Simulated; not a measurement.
## SnO2 monolayer (1T): phonon inputs changed

Aim: a phonon run on SnO2 monolayer (1T) at the usual settings, then tests of other inputs against it.

Program: an electronic-structure code. Level of theory: DFT PBE, scalar-relativistic, plane waves, PAW. Results are calculated unless marked as measured.

### 1. The starting structure

The cell holds 3 atoms: 1 Sn and 2 O. Cell: a = 3.228 Å, b = 3.228 Å, c = 28.308 Å, α = 90.0°, β = 90.0°, γ = 120.0°. Vacuum lies along c.

### 2. Zone-centre response

The cell comes from relaxations at this level that are not shown. The zone centre comes first: it holds the modes that light can see, as far as symmetry allows. The response to a homogeneous field gives the Born charges and the dielectric tensor, and its change with displacement the Raman tensors.

The input, input.yaml:

```yaml
crystal:
  lattice:
    - [3.2275255344, 0.0, 0.0]
    - [-1.6137627672, 2.7951191042, 0.0]
    - [0.0, 0.0, 28.308]
  atoms:
    - { symbol: Sn, position: [0.0, 0.0, 0.3532570298] }
    - { symbol: O, position: [0.3333333333, 0.6666666667, 0.3889969845] }
    - { symbol: O, position: [0.6666666667, 0.3333333333, 0.3175170751] }
  periodic: [true, true, false]
kpoints:
  mp_grid: { grid: [12, 12, 1] }
hamiltonian:
  xc: pbe
scf:
  occupations: { method: fixed }
output:
  eigenvalues: true
phonons:
  method: dfpt
  dielectric: true
  raman: true
```

Run with:

```
$ dft run input.yaml --threads 8 --pin off --max-ram 14336MiB --backend cpu --events-out ev --progress --plain --runs-dir out
```

Numbers of over 12 decimals in the logs are rounded to 6 here.

Output:

```text
Warning: phonons.dielectric: true without phonons.rigid_motions: the static dielectric tensor ε⁰ will be withheld (ε∞, Z* and the rows of modes are given); for a crystal or a slab, whose only rigid motions are the translations, set phonons.rigid_motions: translations
Warning: crystal.symmetry: narrowed to the stabiliser of the run's FFT grids — unitary ops 12 → 6. A phonons.method: dfpt run fills in the rows of the dynamical matrix that it does not solve by its symmetry operations, which is exact only for operations that map its FFT grids onto themselves: filled in by any other, the frequencies could depend on the order in which like atoms are typed, or, by more than the grids' own error, on where the crystal sits among the grids' points. Excluded: 6 operations. The run can therefore solve more perturbations, solve them on more k-points, or both, and cost more. [rest of the remark cut]
Engine: dft, aarch64-unknown-linux-gnu
Pseudopotentials: kind: paw
Pseudopotential: Sn, paw, valence charge 14, recommended cutoff 420 eV (normal), Sn.paw
Pseudopotential: O, paw, valence charge 6, recommended cutoff 420 eV (normal), O.paw
Functional definition: PBE
  parameter kappa = 0.804
  parameter beta = 0.066725
  exchange = pbe_x(kappa = kappa, mu = beta*pi^2/3)
  correlation = pbe_c(beta = beta)
Crystal: 3 atoms, lattice volume = 255.375 Å³
Basis set: ecut = 420 eV, 5075 PW (Γ), exchange–correlation on 48×48×384 points (8 copies of the dense FFT grid, shifted against one another)
Bands: 17, of which v1, the nominal top of the filled ones, is band 13 counted from 1 (12 counted from 0)
Symmetry: 12 space group operations
k-points: 43 of 144 (irreducible under 2 space group operations, time reversal used)
Non-local potential: Sn, projectors of the file, l = 0: 2, l = 1: 2, l = 2: 2, l = 3: 2
Non-local potential: O, projectors of the file, l = 0: 2, l = 1: 2, l = 2: 1
PAW form: soft (Blöchl's): semilocal exchange-correlation on the pseudo side does not see the compensation charge
PAW one-centre angular grid: Sn, 590 points (default); XC on 64 Gauss nodes
PAW one-centre angular grid: O, 110 points (default); XC on 64 Gauss nodes
Initial density: superposition of atomic densities (neutral atoms: chi_scale 0, normalization atom), corrected by the library's trained network
Initial wavefunctions: pseudopotential atomic-orbital guess
Functional: x = pbe(κ = 0.804, μ = 0.219515), c = pbe(β = 0.066725)
SCF iter   1: F=—  HF=-7158.521102 eV  |F-HF|=—  |Δ(HF+E_count)|=         —  Δρ=1.24e-3  dr2=2.52e-3  ethr=1.77e-3  ⟨swp⟩=7.1  Hψ=4419  notcnv=0  defer=86
preconditioner: auto → none  [insulator: Δε(μ)=2.602 eV  Ē_g=19.187 eV  n_scr=16 (ndim 8)  ℏωp=11.8 eV  f_vac=0.821  ε∞_Penn≈1.4]
SCF iter   2: F=—  HF=-7158.521271 eV  |F-HF|=—  |Δ(HF+E_count)|=   1.69e-4  Δρ=7.31e-4  dr2=6.55e-4  ethr=9.69e-6  ⟨swp⟩=5.3  Hψ=2713  notcnv=0  defer=86
SCF iter   3: F=—  HF=-7158.521230 eV  |F-HF|=—  |Δ(HF+E_count)|=   4.18e-5  Δρ=2.86e-4  dr2=9.72e-5  ethr=2.52e-6  ⟨swp⟩=3.4  Hψ=1453  notcnv=0  defer=86
SCF iter   4: F=—  HF=-7158.521318 eV  |F-HF|=—  |Δ(HF+E_count)|=   8.86e-5  Δρ=1.07e-4  dr2=1.37e-5  ethr=3.74e-7  ⟨swp⟩=2.8  Hψ=1512  notcnv=0  defer=86
SCF iter   5: F=—  HF=-7158.521352 eV  |F-HF|=—  |Δ(HF+E_count)|=   3.43e-5  Δρ=2.70e-5  dr2=1.04e-6  ethr=5.26e-8  ⟨swp⟩=3.4  Hψ=1713  notcnv=0  defer=86
SCF iter   6: F=—  HF=-7158.521363 eV  |F-HF|=—  |Δ(HF+E_count)|=   1.08e-5  Δρ=3.52e-6  dr2=1.59e-8  ethr=4.01e-9  ⟨swp⟩=3.6  Hψ=1864  notcnv=0  defer=86
SCF iter   7: F=—  HF=-7158.521363 eV  |F-HF|=—  |Δ(HF+E_count)|=   2.44e-7  Δρ=6.87e-7  dr2=1.01e-9  ethr=6.12e-11  ⟨swp⟩=3.3  Hψ=1709  notcnv=0  defer=86
SCF iter   8: F=-7158.521363 eV  HF=-7158.521363 eV  |F-HF|=5.09e-11  |Δ(HF+E_count)|=  4.58e-10  Δρ=1.71e-7  dr2=5.97e-11  ethr=1.00e-12  ⟨swp⟩=29.1  Hψ=9560  notcnv=0
SCF 1 converged in 8 iterations: F = -7158.521363 eV  dr2 = 5.97e-11
  greatest PAW one-centre occupation: 0.996 electrons in one spin orbital (limit 2), on the Sn atom at site 0 (counted from 0), in its partial waves of l = 2
DFPT response loops at Γ: preconditioner auto → none (the input reference at scf.mixing.eps_inf says where Resta's filter doesn't serve); β = 0.50; Broyden in place of MSR1
── the response to a field inside a basis, on 16×16×2 k-points: an SCF that follows is theirs, and a resumed run solves both again ──
Bands: 14, of which v1, the nominal top of the filled ones, is band 13 counted from 1 (12 counted from 0)
k-points: 136 of 512 (irreducible under 2 space group operations, time reversal used)
Initial density: handed on by an earlier stage of this run
Initial wavefunctions: pseudopotential atomic-orbital guess (no wavefunctions were taken with the density)
Eigensolver: Dense (136 Hₖ)
SCF iter   1: F=—  HF=-7158.521781 eV  |F-HF|=—  |Δ(HF+E_count)|=         —  Δρ=1.75e-4  dr2=1.44e-5  ethr=1.00e-1
preconditioner: auto → none  [insulator: Δε(μ)=2.667 eV  Ē_g=16.161 eV  n_scr=16 (ndim 8)  ℏωp=11.8 eV  f_vac=0.820  ε∞_Penn≈1.5]
SCF iter   2: F=—  HF=-7158.521786 eV  |F-HF|=—  |Δ(HF+E_count)|=   5.09e-6  Δρ=7.65e-5  dr2=4.83e-6  ethr=5.54e-8
SCF iter   3: F=—  HF=-7158.521788 eV  |F-HF|=—  |Δ(HF+E_count)|=   1.99e-6  Δρ=3.97e-5  dr2=1.18e-6  ethr=1.86e-8
SCF iter   4: F=—  HF=-7158.521788 eV  |F-HF|=—  |Δ(HF+E_count)|=   3.01e-7  Δρ=4.31e-6  dr2=1.62e-8  ethr=4.53e-9
SCF iter   5: F=—  HF=-7158.521788 eV  |F-HF|=—  |Δ(HF+E_count)|=   8.88e-9  Δρ=1.25e-6  dr2=1.31e-9  ethr=6.23e-11
SCF iter   6: F=-7158.521788 eV  HF=-7158.521788 eV  |F-HF|=3.64e-11  |Δ(HF+E_count)|=  9.53e-10  Δρ=6.90e-8  dr2=7.38e-12  ethr=5.05e-12
SCF 1 converged in 6 iterations: F = -7158.521788 eV  dr2 = 7.38e-12
DFPT response loops at Γ: mixed as the last ones told, above
DFPT response loops at Γ: mixed as the last ones told, above
DFPT response loops at Γ: mixed as the last ones told, above
SCF converged after 8 iterations
Free energy (F): -7158.521363 eV
Harris-Foulkes:  -7158.521363 eV  (|F-HF|=5.09e-11)
Internal energy: -7158.521363 eV  (E = F + TS)
E sigma→0 (E₀):  -7158.521363 eV
Fermi energy:    -8.318955 eV
--- Per-component energies (eV) ---
  E_band       = -503.905044
  E_kinetic    = 537.622396
  E_local      = -42833.012121  (includes V_loc(G=0)·N_el)
  E_nonlocal   = 66.359314
  E_hartree    = 21224.173925
  E_xc         = -526.974301
  E_vxc        = -281.115552  (∫ρ·V_xc dr)
  E_paw        = -4462.360035  (= ΣΔE_a)
  E_vpaw       = -442.111751  (= ΣTr[D̂ρ^β])
  E_aug_tail   = 0.004823  (compensation charges beyond the density's cutoff)
  E_ewald      = 18835.664636
  E_smearing   = -0.000000  (= −TS)
  E_closure    = 0.000000  (closes the sum)
  Σ components = -7158.521363   (vs F -7158.521363, Δ=0.00e0)
--- Band table (eV; the first three rows and the last of 43) ---
  k-point 0: bands = [... 9 lower, -9.4747, -9.0394, -9.0394, -8.8764, -5.7055, -2.5651, -0.2253, -0.2133]
  k-point 1: bands = [... 9 lower, -9.6670, -9.2611, -8.9462, -8.6735, -5.3593, -2.3173, -0.1220, -0.0750]
  k-point 2: bands = [... 9 lower, -10.0459, -9.4671, -8.8301, -8.5450, -4.5771, -1.7381, 0.1483, 0.3412]
  k-point 42: bands = [... 9 lower, -11.3945, -10.2059, -8.7565, -8.3190, -2.4242, 0.6905, 0.9572, 3.0105]
--- Phonons (Γ-DFPT): 6 representative perturbations + reference, on 43 of 144 k-points (Σ response iterations 29) ---
  ASR residual: 3.805e-4 → 0.000e0 eV/Å²; symmetrization residual: 6.535e-6 eV/Å²
  The last average, over the group as it would stand without the narrowing to the FFT grids, took up to 2.436e-6 eV/Å² of the zone centre's force constants
  ASR residual per site (eV/Å²): 3.81e-4 2.25e-4 2.30e-4
  Γ frequencies (cm⁻¹): 0.00 0.00 0.00 379.76 379.76 429.53 429.53 474.30 524.22
  ε∞ (high-frequency dielectric tensor):
        1.590680     0.000000     0.000000
        0.000000     1.590680     0.000000
        0.000000     0.000000     1.105777
  α∞ (the layer's polarisability for a field applied outside it; Å, Gaussian; ε∞ is over the cell's 28.308 Å):
        1.330612     0.000000     0.000000
        0.000000     1.330612     0.000000
        0.000000     0.000000     0.238282
  ε⁰ (static dielectric tensor): not given — the deck does not say what the cell's rigid motions are, and on a molecule in a box or a wire the rigid rotations would enter the sum over the modes at Γ. For a crystal or a slab, whose only rigid motions are the translations, set phonons.rigid_motions: translations.
  Born effective charges Z* (e; rows j = field, columns β = displacement):
    site 0:
         4.53280    0.00000    0.00000
         0.00000    4.53280    0.00000
         0.00000    0.00000    0.73400
    site 1:
        -2.26640    0.00000   -0.00000
         0.00000   -2.26640    0.00000
         0.00000    0.00000   -0.36700
    site 2:
        -2.26640    0.00000   -0.00000
         0.00000   -2.26640    0.00000
         0.00000    0.00000   -0.36700
  Z* charge neutrality: 7.292e-5 e pre-enforcement
  k-mesh period / interband length: 38.7 Å / 1.71 Å = 22.71 at k = (0.0000, 0.0000, 0.0000), direct gap 3.171 eV — 14 or more, which is no proof of convergence; an axis of the mesh has one division: compare the results on two meshes, or along an axis of vacuum in a longer cell
  Raman tensors (in the event stream and the table raman_tensors.tsv): an entry may err by 7.3e-3 Å², one of the second-order susceptibility by 2.8e-21 pm/V (basis, points and sum rule); their sum over the sites missed zero by 8.882e-16 Å² ahead of its enforcement
  optical modes at Γ without the LO–TO term, one row a degenerate level:
      ω (cm⁻¹)  modes    IR ((D/Å)²/amu)  static Raman (Å⁴/amu)  depolarisation
        379.76      2            37.6141                 0.0000               —
        429.53      2             0.0000                 4.8597           0.750
        474.30      1             0.0000                93.8155           0.096
        524.22      1             0.4932                 0.0000               —
```

The job ended after 5.5 min (8 threads of Arm Neoverse N1, shared host; peak memory 3.3 GiB; 42 min of CPU time).

In the SCF lines HF is the Harris–Foulkes energy and dr2 the Hartree energy of the density residual, in eV; the loop may stop once dr2 is under the threshold and the program's other checks hold. Hψ counts applications of the Hamiltonian.

This step gave:

- gap on the k-mesh: 2.613 eV
- sum-rule residual before enforcement: 3.81e-4 eV/Å²
- miss of the charge sum rule: 7.29e-5 e
- point group: -3m
- area per atom: 3.007 Å²
- highest optical mode at the zone centre (no LO-TO term): 524.2 cm⁻¹
- lowest optical zone-centre mode: 379.8 cm⁻¹
- largest Born charge (third of the trace): 3.267 e

Without the LO-TO term. Patterns of degenerate modes are one choice out of their space. Modes at Γ, with each element's share of the kinetic energy:

| mode | frequency (cm⁻¹) | symmetry | Sn % | O % |
| --- | --- | --- | --- | --- |
| 1 | 0.0 | acoustic | 79 | 21 |
| 2 | 0.0 | acoustic | 79 | 21 |
| 3 | 0.0 | acoustic | 79 | 21 |
| 4 | 379.8 | Eu | 21 | 79 |
| 5 | 379.8 | Eu | 21 | 79 |
| 6 | 429.5 | Eg | 0 | 100 |
| 7 | 429.5 | Eg | 0 | 100 |
| 8 | 474.3 | A1g | 0 | 100 |
| 9 | 524.2 | A2u | 21 | 79 |

Displacements in mode 4 (379.8 cm⁻¹), the largest set to 1:
```
Sn1  0.00 -0.27  0.00
O2   0.00  1.00  0.00
O3   0.00  1.00  0.00
```

Displacements in mode 7 (429.5 cm⁻¹), the largest set to 1:
```
Sn1  0.00  0.00  0.00
O2  -0.01  1.00  0.00
O3   0.01 -1.00  0.00
```

Before it was imposed, the acoustic sum rule was missed by 3.8e-4 eV/Å² and the charge sum rule by 7.3e-5 e. Small misses are needed for a sound result but don't prove that mesh and cutoff are converged. The lowest optical mode is real, 380 cm⁻¹.

### 3. Phonons on a q mesh

Stability and thermal properties need the whole zone. Linear response on a 6×6×1 q mesh gives force constants as far as a supercell of that size would, and the tensors from the zone-centre run are typed in so that the long-range dipole term is interpolated apart.

input.yaml, the sections that differ from step 2:

```yaml
phonons:
  method: dfpt
  qmesh: [6, 6, 1]
  temperatures: { t_max: 1000, t_step: 50 }
  qpath:
    path:
      - [0.0, 0.0, 0.0]
      - [0.5, 0.0, 0.0]
      - [0.33333333, 0.33333333, 0.0]
      - [0.0, 0.0, 0.0]
    npoints: 10
  isolated: true
  non_analytic_term:
    high_frequency_dielectric_tensor: [[1.5907, 0.0, 0.0], [0.0, 1.5907, 0.0], [0.0, 0.0, 1.1058]]
    born_effective_charges:
      - { species: Sn, tensor: [[4.5328, 0.0, 0.0], [0.0, 4.5328, 0.0], [0.0, 0.0, 0.734]] }
      - { species: O, tensor: [[-2.2664, 0.0, 0.0], [0.0, -2.2664, 0.0], [0.0, 0.0, -0.367]] }
      - { species: O, tensor: [[-2.2664, 0.0, 0.0], [0.0, -2.2664, 0.0], [0.0, 0.0, -0.367]] }
    source: "zone-centre run at this cell"
# crystal, kpoints, hamiltonian, scf, output: as in step 2
```

Output:

```text
Warning: phonons: the dynamical matrix that this run interpolates holds no multipole term above the dipole-dipole one, and a site of this crystal is no centre of inversion, so its interpolated transverse optical and acoustic branches and sound speeds can stay off near Gamma, and the density of states and the thermodynamics with them. What a run solves at a wave vector of phonons.qpoints, Gamma apart, where the deck admits one, is free of this, and under fd what a larger phonons.supercell samples
[...]
Crystal: 3 atoms, lattice volume = 255.375 Å³
Basis set: ecut = 420 eV, 5075 PW (Γ), exchange–correlation on 48×48×384 points (8 copies of the dense FFT grid, shifted against one another)
Bands: 17, of which v1, the nominal top of the filled ones, is band 13 counted from 1 (12 counted from 0)
Symmetry: 12 space group operations
k-points: 19 of 144 (irreducible under 6 space group operations, time reversal used)
[...]
SCF iter   1: F=—  HF=-7158.521239 eV  |F-HF|=—  |Δ(HF+E_count)|=         —  Δρ=1.23e-3  dr2=2.48e-3  ethr=1.77e-3  ⟨swp⟩=6.9  Hψ=1937  notcnv=0  defer=38
[...]
SCF iter   9: F=-7158.521363 eV  HF=-7158.521363 eV  |F-HF|=8.19e-12  |Δ(HF+E_count)|=  2.27e-11  Δρ=1.91e-8  dr2=3.71e-13  ethr=1.00e-12  ⟨swp⟩=25.7  Hψ=3601  notcnv=0
SCF 1 converged in 9 iterations: F = -7158.521363 eV  dr2 = 3.71e-13
[...]
NSCF: frozen V_eff on 19 k-points
[...]
DFPT response loops at q = (0, 0, 0) (fractional): preconditioner auto → none (the input reference at scf.mixing.eps_inf says where Resta's filter doesn't serve); β = 0.50; Broyden in place of MSR1
[...]
SCF converged after 9 iterations
Free energy (F): -7158.521363 eV
[...]
Internal energy: -7158.521363 eV  (E = F + TS)
E sigma→0 (E₀):  -7158.521363 eV
Fermi energy:    -8.318952 eV
[...]
--- Band table (eV; the first three rows and the last of 19) ---
  k-point 0: bands = [... 9 lower, -9.4747, -9.0394, -9.0394, -8.8764, -5.7055, -2.5651, -0.2252, -0.2132]
  k-point 1: bands = [... 9 lower, -9.6670, -9.2611, -8.9462, -8.6734, -5.3593, -2.3173, -0.1219, -0.0749]
  k-point 2: bands = [... 9 lower, -10.0459, -9.4671, -8.8300, -8.5450, -4.5771, -1.7381, 0.1484, 0.3413]
  k-point 18: bands = [... 9 lower, -11.8036, -10.8405, -8.4625, -8.4625, -2.0851, 1.4915, 1.9839, 1.9839]
--- Phonons (Γ-DFPT): 6 representative perturbations + reference (Σ response iterations 27) ---
  ASR residual: 3.918e-5 → 0.000e0 eV/Å²; symmetrization residual: 5.959e-6 eV/Å²
[...]
ASR residual per site (eV/Å²): 3.92e-5 2.44e-5 2.03e-5
  Γ frequencies (cm⁻¹): 0.00 0.00 0.00 379.76 379.76 429.53 429.53 474.30 524.22
--- Phonons (arbitrary-q DFPT): 7 irreducible q on the 6×6×1 mesh ---
  q = [0.0000, 0.0000, 0.0000] (star 1, of the zone-centre solve; hermiticity 4.68e-7, symmetrization 1.89e-12, taken by the last average 1.02e-7): -0.00 0.00 0.00 379.76 379.76 429.53 429.53 474.30 524.22
  q = [0.0000, 0.1667, 0.0000] (star 6, 9 solved perturbations on 78 of 144 k-point pairs; hermiticity 3.72e-7, symmetrization 2.15e-11, taken by the last average 8.93e-8): 27.38 77.25 129.99 367.20 416.16 448.47 465.14 506.51 562.16
[...]
q = [0.1667, 0.1667, 0.0000] (star 6, 6 solved perturbations in 666 linear systems a pass and spin channel, the states on 144 of 144 k-point pairs; hermiticity 4.06e-7, symmetrization 3.05e-11, taken by the last average 9.36e-8): 61.59 139.86 197.31 371.81 400.01 430.07 471.21 519.52 560.73
[...]
sum rule: each row above includes the acoustic sum rule's correction from the zone centre's row sums; it moved no ω² by more than (0.64 cm⁻¹)²
  mesh force constants: q→R imaginary residual 1.17e-18; ASR residual 3.918e-5 → 0.000e0 eV/Å²; symmetrization residual 1.421e-14 eV/Å²
  interpolated dispersion: 31 rows × 9 modes
  density of states and harmonic sums: on the 24×24×1 q-mesh, interpolated from the force constants of a 6×6×1 supercell (with the dipole–dipole term of supplied tensors)
  largest difference from the sums on the solved wave vectors: F 2.54e-2 eV, S 3.22e-5 and C_V 6.69e-6 eV/K
  zero-point energy: 0.196615 eV/cell   skipped modes (ω ≤ 0): 3   left out of the sums: 5.79e-4 of the cell's modes: C_V's classical limit lies that fraction below 3 k_B per atom; for a crystal, a wire or a layer, F and S can be off by more, and a phonons.interpolated_qmesh denser along its periods is the remedy for the sampling
```

Elapsed: 8.2 min, on 8 threads; peak memory 1.9 GiB; 63 min of CPU time.

This step gave:

| Item | Value |
| --- | --- |
| sum-rule residual before enforcement | 3.92e-5 eV/Å² |
| lowest frequency on the path | 0 cm⁻¹ |
| highest frequency on the path or at a solved wavevector | 568 cm⁻¹ |
| mean frequency | 352.3 cm⁻¹ |
| lowest mode on the q mesh (acoustic modes at Γ apart) | 27.38 cm⁻¹ |
| zero-point energy per atom | 65.54 meV |
| heat capacity at 300 K | 19.21 J/(mol atoms K) |
| vibrational entropy at 300 K | 19.86 J/(mol atoms K) |
| edges of the widest gap between branches, on path and mesh | 263.1, 344.8 cm⁻¹ |

Frequencies (cm⁻¹) solved at each irreducible wavevector; negative means imaginary. Frequencies by wavevector, by row:

| q in reciprocal lattice units | star | mode 1 | mode 2 | mode 3 | mode 4 | mode 5 | mode 6 | mode 7 | mode 8 | mode 9 |
| --- | --- | --- | --- | --- | --- | --- | --- | --- | --- | --- |
| 0 0 0 | 1 | 0 | 0 | 0 | 379.8 | 379.8 | 429.5 | 429.5 | 474.3 | 524.2 |
| 0 0.1667 0 | 6 | 27.4 | 77.2 | 130 | 367.2 | 416.2 | 448.5 | 465.1 | 506.5 | 562.2 |
| 0 0.3333 0 | 6 | 75 | 135.9 | 228.5 | 351.6 | 395.1 | 446.1 | 473.2 | 507.4 | 563.2 |
| 0 -0.5 0 | 3 | 95.1 | 158.4 | 263.1 | 344.8 | 398.6 | 427.7 | 482.8 | 511.7 | 555.2 |
| 0.1667 0.1667 0 | 6 | 61.6 | 139.9 | 197.3 | 371.8 | 400 | 430.1 | 471.2 | 519.5 | 560.7 |
| 0.1667 0.3333 0 | 12 | 89.9 | 185.6 | 245.7 | 377 | 381.5 | 418.7 | 494.1 | 516.7 | 550.2 |
| 0.3333 0.3333 0 | 2 | 93.1 | 233.1 | 233.1 | 385.2 | 385.2 | 405.3 | 514.9 | 514.9 | 538.1 |

Symmetry leaves 7 wavevectors to solve. The lowest mode among them, the acoustic zeros apart, lies at q = (0, 0.167, 0) and is real, 27.4 cm⁻¹.

(Part 1 of 2 ends here.)

[Logs are printed without paths, hosts, clocks, repeated set-up lines and the standing remarks that a program may print on its own settings, such as how far it seeks lower states.]

[Hosts, paths, dates, database ids (printed as entryN), source tags and the programs' standing remarks are cut or masked in the printed files.]
